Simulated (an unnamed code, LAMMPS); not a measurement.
# Molecular dynamics of 42Ga2O3-58Al2O3 (mol %) with crystalline order left by the classical run (95 atoms), part 2 of 3

How do the atoms of 42Ga2O3-58Al2O3 (mol %) with crystalline order left by the classical run (95 atoms) move, and what local order do they keep?

unnamed code; Kohn-Sham DFT, revPBE, PAW (set soft_2), plane waves.

The cell: 16 Ga, 22 Al and 57 O. The quench rate of 100 K/ps far exceeds what a furnace or splat quench reaches. The starting topology of bonds comes from the classical model. The Brillouin zone is sampled at Γ only, in a cell whose shortest periodic width is 10 Å.

So far. Step 3 (Single point at the start): Neighbours are counted within 2.49 Å (O-Al), 2.50 Å (O-Ga).

## Step 4: Dynamics at 300 K

A Nosé–Hoover thermostat steers the temperature while disturbing the dynamics little. The time step is 1.0 fs.

input.yaml reads:

```yaml
crystal:
  lattice:
    - [9.81985, 0.0, 0.0]
    - [0.0, 9.81985, 0.0]
    - [0.0, 0.0, 9.81985]
  atoms:
    [... the 95 atom lines of step 3 ...]
kpoints:
  mp_grid: { grid: [1, 1, 1] }
hamiltonian:
  xc: revpbe
scf:
  occupations: { method: fixed }
output:
  forces: true
md:
  timestep: 1.0
  n_steps: 304
  ensemble: nvt_nose_hoover
  temperature: 300
  initial_velocities: maxwell_boltzmann
  seed: 3324
```

On the command line:

```console
$ dft run input.yaml --threads 4 --pin off --max-ram 8192MiB --backend cpu --events-out ev --progress --plain --runs-dir out
```

Numbers of over 12 decimals in the logs are rounded to 6 here.

Log:

```text
Warning: md: disabling space-group detection — thermal motion breaks the input geometry's symmetry, so no spatial operation reduces the k-mesh or symmetrises the density; time reversal is kept, so that k and −k are solved as one point where they differ and the mesh holds both, and exact exchange and, on two spinor components, a DFT+U term hold to it where the run has them: [...]
[...]
Crystal: 95 atoms, lattice volume = 946.923 Å³
Basis set: ecut = 420 eV, 18613 PW (Γ), exchange–correlation on 144×144×144 points (8 copies of the dense FFT grid, shifted against one another)
Bands: 403, of which v1, the nominal top of the filled ones, is band 308 counted from 1 (307 counted from 0)
Symmetry: 1 space group operations
k-points: 1
[...]
SCF iter   1: F=—  HF=-104953.839817 eV  |F-HF|=—  |Δ(HF+E_count)|=         —  Δρ=4.48e-3  dr2=1.86e-1  ethr=1.77e-3  ⟨swp⟩=5.0  Hψ=1280  notcnv=0  defer=92
[...]
SCF iter  10: F=-104953.813317 eV  HF=-104953.813317 eV  |F-HF|=1.04e-8  |Δ(HF+E_count)|=   1.25e-9  Δρ=1.04e-6  dr2=9.49e-9  ethr=1.54e-11  ⟨swp⟩=4.0  Hψ=1183  notcnv=0
SCF 1 converged in 10 iterations: F = -104953.813317 eV  dr2 = 9.49e-9
[...]
md step     0: t =     0.00 fs  T =   300.0 K  F+E_penalty+E_count = -104953.81331695 eV  E_kin = 3.645132 eV  conserved = -104950.16818498 eV  (10 SCF iters)
[...]
md step     1: t =     1.00 fs  T =   295.4 K  F+E_penalty+E_count = -104953.75742648 eV  E_kin = 3.589538 eV  conserved = -104950.16788939 eV  (8 SCF iters)
[...]
md step     2: t =     2.00 fs  T =   289.8 K  F+E_penalty+E_count = -104953.68863699 eV  E_kin = 3.521075 eV  conserved = -104950.16757576 eV  (8 SCF iters)
md step     3: t =     3.00 fs  T =   283.5 K  F+E_penalty+E_count = -104953.61198921 eV  E_kin = 3.444767 eV  conserved = -104950.16727254 eV  (8 SCF iters)
md step     4: t =     4.00 fs  T =   277.0 K  F+E_penalty+E_count = -104953.53233179 eV  E_kin = 3.365446 eV  conserved = -104950.16700894 eV  (8 SCF iters)
md step     5: t =     5.00 fs  T =   270.5 K  F+E_penalty+E_count = -104953.45385576 eV  E_kin = 3.287290 eV  conserved = -104950.16681046 eV  (3 SCF iters)
md step     6: t =     6.00 fs  T =   264.5 K  F+E_penalty+E_count = -104953.37972116 eV  E_kin = 3.213457 eV  conserved = -104950.16669225 eV  (3 SCF iters)
md step     7: t =     7.00 fs  T =   258.9 K  F+E_penalty+E_count = -104953.31182201 eV  E_kin = 3.145848 eV  conserved = -104950.16665649 eV  (3 SCF iters)
md step     8: t =     8.00 fs  T =   253.9 K  F+E_penalty+E_count = -104953.25072700 eV  E_kin = 3.085049 eV  conserved = -104950.16669445 eV  (3 SCF iters)
md step     9: t =     9.00 fs  T =   249.4 K  F+E_penalty+E_count = -104953.19580313 eV  E_kin = 3.030453 eV  conserved = -104950.16678945 eV  (2 SCF iters)
md step    10: t =    10.00 fs  T =   245.3 K  F+E_penalty+E_count = -104953.14550136 eV  E_kin = 2.980543 eV  conserved = -104950.16691518 eV  (8 SCF iters)
md step    11: t =    11.00 fs  T =   241.4 K  F+E_penalty+E_count = -104953.09775677 eV  E_kin = 2.933288 eV  conserved = -104950.16704220 eV  (4 SCF iters)
md step    12: t =    12.00 fs  T =   237.6 K  F+E_penalty+E_count = -104953.05043570 eV  E_kin = 2.886586 eV  conserved = -104950.16714459 eV  (3 SCF iters)
md step    13: t =    13.00 fs  T =   233.6 K  F+E_penalty+E_count = -104953.00176471 eV  E_kin = 2.838689 eV  conserved = -104950.16720021 eV  (3 SCF iters)
md step    14: t =    14.00 fs  T =   229.5 K  F+E_penalty+E_count = -104952.95068689 eV  E_kin = 2.788558 eV  conserved = -104950.16719457 eV  (3 SCF iters)
md step    15: t =    15.00 fs  T =   225.2 K  F+E_penalty+E_count = -104952.89711187 eV  E_kin = 2.736113 eV  conserved = -104950.16711976 eV  (3 SCF iters)
md step    16: t =    16.00 fs  T =   220.8 K  F+E_penalty+E_count = -104952.84204245 eV  E_kin = 2.682360 eV  conserved = -104950.16697523 eV  (3 SCF iters)
md step    17: t =    17.00 fs  T =   216.4 K  F+E_penalty+E_count = -104952.78757035 eV  E_kin = 2.629384 eV  conserved = -104950.16677067 eV  (2 SCF iters)
md step    18: t =    18.00 fs  T =   212.4 K  F+E_penalty+E_count = -104952.73673766 eV  E_kin = 2.580211 eV  conserved = -104950.16652394 eV  (3 SCF iters)
md step    19: t =    19.00 fs  T =   208.9 K  F+E_penalty+E_count = -104952.69326529 eV  E_kin = 2.538543 eV  conserved = -104950.16626045 eV  (2 SCF iters)
md step    20: t =    20.00 fs  T =   206.4 K  F+E_penalty+E_count = -104952.66115598 eV  E_kin = 2.508359 eV  conserved = -104950.16601031 eV  (8 SCF iters)
md step    21: t =    21.00 fs  T =   205.2 K  F+E_penalty+E_count = -104952.64420050 eV  E_kin = 2.493426 eV  conserved = -104950.16580716 eV  (4 SCF iters)
md step    22: t =    22.00 fs  T =   205.5 K  F+E_penalty+E_count = -104952.64543890 eV  E_kin = 2.496763 eV  conserved = -104950.16568444 eV  (3 SCF iters)
md step    23: t =    23.00 fs  T =   207.4 K  F+E_penalty+E_count = -104952.66665290 eV  E_kin = 2.520143 eV  conserved = -104950.16566722 eV  (3 SCF iters)
[...]
md step   297: t =   297.00 fs  T =   287.2 K  F+E_penalty+E_count = -104952.46974473 eV  E_kin = 3.489121 eV  conserved = -104950.16491587 eV  (3 SCF iters)
md step   298: t =   298.00 fs  T =   287.6 K  F+E_penalty+E_count = -104952.47240100 eV  E_kin = 3.493980 eV  conserved = -104950.16494284 eV  (3 SCF iters)
md step   299: t =   299.00 fs  T =   289.5 K  F+E_penalty+E_count = -104952.49397375 eV  E_kin = 3.517673 eV  conserved = -104950.16509487 eV  (3 SCF iters)
md step   300: t =   300.00 fs  T =   292.8 K  F+E_penalty+E_count = -104952.53201251 eV  E_kin = 3.557776 eV  conserved = -104950.16535159 eV  (8 SCF iters)
md step   301: t =   301.00 fs  T =   297.1 K  F+E_penalty+E_count = -104952.58241759 eV  E_kin = 3.610230 eV  conserved = -104950.16567649 eV  (4 SCF iters)
md step   302: t =   302.00 fs  T =   302.0 K  F+E_penalty+E_count = -104952.63999803 eV  E_kin = 3.669885 eV  conserved = -104950.16602308 eV  (3 SCF iters)
md step   303: t =   303.00 fs  T =   307.1 K  F+E_penalty+E_count = -104952.69918188 eV  E_kin = 3.731210 eV  conserved = -104950.16634471 eV  (3 SCF iters)
[...]
md step   304: t =   304.00 fs  T =   311.8 K  F+E_penalty+E_count = -104952.75473816 eV  E_kin = 3.788997 eV  conserved = -104950.16660355 eV  (8 SCF iters)
SCF converged after 8 iterations
Free energy (F): -104952.754738 eV
[...]
Internal energy: -104952.754738 eV  (E = F + TS)
E sigma→0 (E₀):  -104952.754738 eV
Fermi energy:    7.845630 eV
[...]
--- Forces (eV/Å), atoms counted from 1 ---
  atom   1  Ga    -0.47816842     0.40430661     0.67211504
  atom   2  Ga    -0.35838169    -0.16455148    -0.02329251
  atom   3  Ga     0.36077934    -0.18158841    -0.05889055
  atom   4  Ga    -0.63987528     0.33707814    -0.50802636
  atom   5  Ga     0.72679952     0.33791554    -0.01417143
  atom   6  Ga     0.85672408     0.64247400    -0.40364585
  atom   7  Ga    -0.61000031    -0.07441767    -0.27776944
  atom   8  Ga    -0.12723337    -0.41680015     0.37213984
  atom   9  Ga    -0.25483595    -0.25579849    -0.04619112
  atom  10  Ga    -0.40404907     0.10760946    -0.65671272
  atom  11  Ga     0.72854600     1.31309299    -1.53951929
  atom  12  Ga     0.58557701     1.19366173     0.47111339
  atom  13  Ga    -0.00787081    -1.00199443     0.69761802
  atom  14  Ga    -0.46957300     0.31650596     0.31874680
[...]
atom  94  O      0.39048957    -0.15470150    -1.54042063
  atom  95  O     -0.86821055     0.91556093     0.73407344
  max |Σ_I F_I| component: 5.79e-5 eV/Å
--- MD trajectory: 304 steps, t = 0.0 → 304.0 fs ---
  final state: T = 311.8 K   F+E_penalty+E_count = -104952.75473816 eV   E_kin = 3.788997 eV
  conserved energy: peak-to-peak 3.532e-3 eV (3.718e-5 eV/atom) over 304.0 fs
```

It took 23 min on 4 threads of Arm Neoverse V2, shared host; peak memory 1.4 GiB.

The program notes that it switched symmetry off.

The trajectory, sampled:

| time (fs) | T (K) | potential (meV/atom) | conserved (meV/atom) |
| --- | --- | --- | --- |
| 0.0 | 300 | 0.0 | 0.00 |
| 20.0 | 206 | 12.1 | 0.02 |
| 41.0 | 233 | 9.5 | 0.02 |
| 61.0 | 266 | 6.6 | 0.02 |
| 81.0 | 266 | 8.2 | 0.02 |
| 101.0 | 260 | 10.7 | 0.02 |
| 122.0 | 296 | 7.6 | 0.01 |
| 142.0 | 296 | 8.6 | 0.01 |
| 162.0 | 288 | 10.5 | 0.02 |
| 182.0 | 270 | 13.5 | 0.03 |
| 203.0 | 298 | 10.5 | 0.03 |
| 223.0 | 300 | 10.7 | 0.02 |
| 243.0 | 303 | 10.9 | 0.02 |
| 263.0 | 286 | 13.5 | 0.02 |
| 284.0 | 323 | 9.3 | 0.01 |
| 304.0 | 312 | 11.1 | 0.02 |

Mean square displacement from the first frame to the last: Ga 0.048 Å², Al 0.048 Å², O 0.065 Å².

The mean square displacement by time lag:

| time lag (fs) | Al (Å²) | Ga (Å²) | O (Å²) |
| --- | --- | --- | --- |
| 1.0 | 2.6e-5 | 9.0e-6 | 4.5e-5 |
| 7.0 | 0.00121 | 4.4e-4 | 0.00210 |
| 13.0 | 0.00383 | 0.00146 | 0.00646 |
| 19.0 | 0.00718 | 0.00300 | 0.0116 |
| 32.0 | 0.0139 | 0.00759 | 0.0194 |
| 38.0 | 0.0161 | 0.0101 | 0.0210 |
| 45.0 | 0.0183 | 0.0132 | 0.0223 |
| 51.0 | 0.0199 | 0.0159 | 0.0237 |
| 57.0 | 0.0215 | 0.0186 | 0.0253 |
| 63.0 | 0.0229 | 0.0214 | 0.0271 |
| 70.0 | 0.0244 | 0.0245 | 0.0291 |
| 82.0 | 0.0267 | 0.0294 | 0.0321 |
| 89.0 | 0.0280 | 0.0319 | 0.0336 |
| 95.0 | 0.0291 | 0.0339 | 0.0346 |
| 101.0 | 0.0301 | 0.0358 | 0.0355 |
| 107.0 | 0.0310 | 0.0374 | 0.0362 |
| 114.0 | 0.0320 | 0.0391 | 0.0367 |
| 120.0 | 0.0328 | 0.0403 | 0.0371 |
| 133.0 | 0.0339 | 0.0424 | 0.0380 |
| 139.0 | 0.0342 | 0.0431 | 0.0386 |
| 145.0 | 0.0344 | 0.0436 | 0.0394 |
| 152.0 | 0.0349 | 0.0440 | 0.0404 |

Over the second half of 304 fs the temperature averages 297 K with swings of 14 K r.m.s. The conserved energy stays within 0.037 meV/atom, peak to peak. From first frame to last O has the largest mean square displacement, 0.065 Å² at the end; the farthest move is 0.64 Å. The count of bonds goes from 202 in the first frame to 194 in the last, by one set of cutoffs: 10 pairs passed out of them and 2 came within. The run spans 0.30 ps, too short for its means to be equilibrium values.

## Step 5: Local order late in the run

The g(r) is a mean over the second half; what follows it is taken at the last frame.

Bonds before and after, by the cutoffs listed below:

| pair | bonds before | bonds after | mean before (Å) | mean after (Å) | spread before (Å) | spread after (Å) |
| --- | --- | --- | --- | --- | --- | --- |
| O-Al | 110 | 109 | 1.867 | 1.872 | 0.164 | 0.130 |
| O-Ga | 92 | 85 | 2.034 | 1.986 | 0.139 | 0.134 |

Density 4.60 g/cm³, 9.968 Å³ an atom.

Mean of 14 frames. Pair distribution functions g(r), in bins of 0.2 Å:

| r (Å) | total | O-O | O-Al | O-Ga | Al-Al | Al-Ga | Ga-Ga |
| --- | --- | --- | --- | --- | --- | --- | --- |
| 1.60 | 0.10 | 0.00 | 0.34 | 0.00 | 0.00 | 0.00 | 0.00 |
| 1.80 | 2.50 | 0.00 | 6.96 | 2.78 | 0.00 | 0.00 | 0.00 |
| 2.00 | 1.50 | 0.00 | 1.75 | 5.04 | 0.00 | 0.00 | 0.00 |
| 2.20 | 0.26 | 0.00 | 0.26 | 0.90 | 0.00 | 0.00 | 0.00 |
| 2.40 | 0.28 | 0.42 | 0.19 | 0.34 | 0.00 | 0.00 | 0.00 |
| 2.60 | 1.06 | 2.46 | 0.14 | 0.26 | 1.18 | 0.29 | 0.00 |
| 2.80 | 1.44 | 2.91 | 0.23 | 0.25 | 2.52 | 1.44 | 0.97 |
| 3.00 | 1.25 | 2.21 | 0.42 | 0.23 | 1.21 | 2.26 | 1.99 |
| 3.20 | 1.18 | 1.15 | 0.81 | 0.62 | 1.79 | 3.00 | 2.98 |
| 3.40 | 1.04 | 0.47 | 1.16 | 1.03 | 1.43 | 2.60 | 2.21 |
| 3.60 | 0.95 | 0.49 | 1.27 | 1.38 | 0.78 | 0.91 | 1.17 |
| 3.80 | 0.78 | 0.61 | 1.02 | 0.99 | 0.45 | 0.62 | 0.21 |
| 4.00 | 0.88 | 0.60 | 1.35 | 1.16 | 0.45 | 0.40 | 0.03 |
| 4.20 | 1.00 | 0.51 | 1.63 | 1.35 | 0.70 | 0.63 | 0.07 |
| 4.40 | 1.06 | 0.61 | 1.40 | 1.51 | 1.11 | 0.88 | 0.68 |
| 4.60 | 0.99 | 0.84 | 1.05 | 1.42 | 0.76 | 0.64 | 0.78 |
| 4.80 | 1.06 | 1.46 | 0.68 | 0.99 | 1.09 | 0.65 | 1.14 |

Bonds by pair of elements; cutoffs follow the first minimum of g(r), held within bounds set by covalent radii, and pairs that aren't listed don't count as bonded:

| pair A-B | cutoff (Å) | bonds | mean length (Å) | spread (Å) | shortest (Å) | B about A | A about B |
| --- | --- | --- | --- | --- | --- | --- | --- |
| O-Al | 2.49 | 109 | 1.87 | 0.13 | 1.70 | 1.91 | 4.96 |
| O-Ga | 2.5 | 85 | 1.99 | 0.134 | 1.73 | 1.49 | 5.31 |

How many atoms have how many bonded neighbours:

| element | mean | 2 | 3 | 4 | 5 | 6 |
| --- | --- | --- | --- | --- | --- | --- |
| Al | 4.96 | 0 | 0 | 6 | 11 | 5 |
| Ga | 5.31 | 0 | 0 | 3 | 5 | 8 |
| O | 3.40 | 1 | 32 | 24 | 0 | 0 |

Bond angles, per cent of each kind in bins of 5°:

| angle (°) | O-Al-O | O-Ga-O | Al-O-Ga | Al-O-Al | Ga-O-Ga |
| --- | --- | --- | --- | --- | --- |
| 70–75 | 0.5 | 4.8 | 0.0 | 0.0 | 0.0 |
| 75–80 | 5.0 | 10.6 | 0.8 | 1.4 | 0.0 |
| 80–85 | 13.1 | 10.6 | 3.2 | 4.2 | 0.0 |
| 85–90 | 11.8 | 11.2 | 7.3 | 9.7 | 6.5 |
| 90–95 | 14.0 | 11.2 | 8.1 | 15.3 | 13.0 |
| 95–100 | 12.7 | 4.8 | 10.6 | 9.7 | 13.0 |
| 100–105 | 6.8 | 12.2 | 7.3 | 5.6 | 15.2 |
| 105–110 | 6.3 | 5.3 | 10.6 | 4.2 | 10.9 |
| 110–115 | 5.9 | 3.7 | 8.9 | 6.9 | 4.3 |
| 115–120 | 1.4 | 3.2 | 13.0 | 9.7 | 8.7 |
| 120–125 | 3.6 | 1.6 | 6.5 | 8.3 | 13.0 |
| 125–130 | 2.3 | 2.1 | 10.6 | 5.6 | 4.3 |
| 130–135 | 0.5 | 1.1 | 4.9 | 5.6 | 2.2 |
| 135–140 | 1.4 | 2.1 | 0.8 | 4.2 | 4.3 |
| 140–145 | 1.4 | 2.1 | 1.6 | 2.8 | 0.0 |
| 145–150 | 0.5 | 1.1 | 1.6 | 1.4 | 0.0 |
| 150–155 | 2.7 | 1.1 | 1.6 | 2.8 | 2.2 |
| 155–160 | 1.8 | 2.7 | 0.8 | 0.0 | 0.0 |
| 160–165 | 2.3 | 1.1 | 0.8 | 1.4 | 2.2 |
| 165–170 | 5.0 | 3.2 | 0.8 | 0.0 | 0.0 |
| 170–175 | 0.9 | 2.7 | 0.0 | 1.4 | 0.0 |
| 175–180 | 0.5 | 1.6 | 0.0 | 0.0 | 0.0 |

Bond angles (no mean is given where the spread exceeds 20°):

| angle | count | mean (°) | spread (°) |
| --- | --- | --- | --- |
| O-Al-O | 221 | - | - |
| O-Ga-O | 188 | - | - |
| Al-O-Ga | 123 | 112 | 18.1 |
| Al-O-Al | 72 | - | - |
| Ga-O-Ga | 46 | 110 | 16.5 |

Oxygen atoms by the number of network formers (Si, P, Ge, B, Al, As, Ga) bound to them:

| network formers bound to O | O atoms | per cent |
| --- | --- | --- |
| 0 | 0 | 0 |
| 1 | 0 | 0 |
| 2 | 1 | 1.8 |
| 3 | 32 | 56.1 |
| 4 | 24 | 42.1 |

Network units: each former by its oxygen neighbours and how many of them bridge to another former:

| former | O neighbours | bridging O | atoms |
| --- | --- | --- | --- |
| Al | 4 | 4 | 6 |
| Al | 5 | 5 | 11 |
| Al | 6 | 6 | 5 |
| Ga | 4 | 4 | 3 |
| Ga | 5 | 5 | 5 |
| Ga | 6 | 6 | 8 |

Bond length by coordination (bonds to H left out):

| element | coordination | atoms | mean bond length (Å) |
| --- | --- | --- | --- |
| Al | 4 | 6 | 1.78 |
| Al | 5 | 11 | 1.87 |
| Al | 6 | 5 | 1.95 |
| Ga | 4 | 3 | 1.86 |
| Ga | 5 | 5 | 1.97 |
| Ga | 6 | 8 | 2.02 |
| O | 2 | 1 | 1.76 |
| O | 3 | 32 | 1.86 |
| O | 4 | 24 | 1.99 |

Rings of the network by King's shortest-path rule, up to 12 atoms, one path for each pair of neighbours; H, halogens, alkali and alkaline-earth atoms are left out, and the last column divides by all other atoms, bonded or not:

| ring size (atoms) | rings | per network atom |
| --- | --- | --- |
| 4 | 51 | 0.537 |
| 6 | 125 | 1.32 |
| 8 | 91 | 0.958 |
| 10 | 2 | 0.021 |

For some of the pairs, g(r) has its first main peak near 2.7 Å (O-O), 1.8 Å (O-Al), 1.9 Å (O-Ga), 2.7 Å (Al-Al), 3.2 Å (Al-Ga) and 3.2 Å (Ga-Ga). Counting bonds as in the table, 50 % of Al atoms have 5, 50 % of Ga atoms have 6 and 56 % of O atoms have 3 bonded neighbours. 2 % of the oxygens bridge two formers (Al and Ga) and 0 % are non-bridging; 56 % join three; 42 % join four. The commonest Al unit has 5 oxygens, 5 of them shared with other formers (11 of 22 atoms). Rings of 6 atoms are the most common (46 % of those counted); sizes run from 4 to 10.

[end of part 2 of 3]

[Logs are printed without paths, hosts, clocks, repeated set-up lines and the standing remarks that a program may print on its own settings, such as how far it seeks lower states.]

[Hosts, paths, dates, database ids (printed as entryN), source tags and the programs' standing remarks are cut or masked in the printed files.]
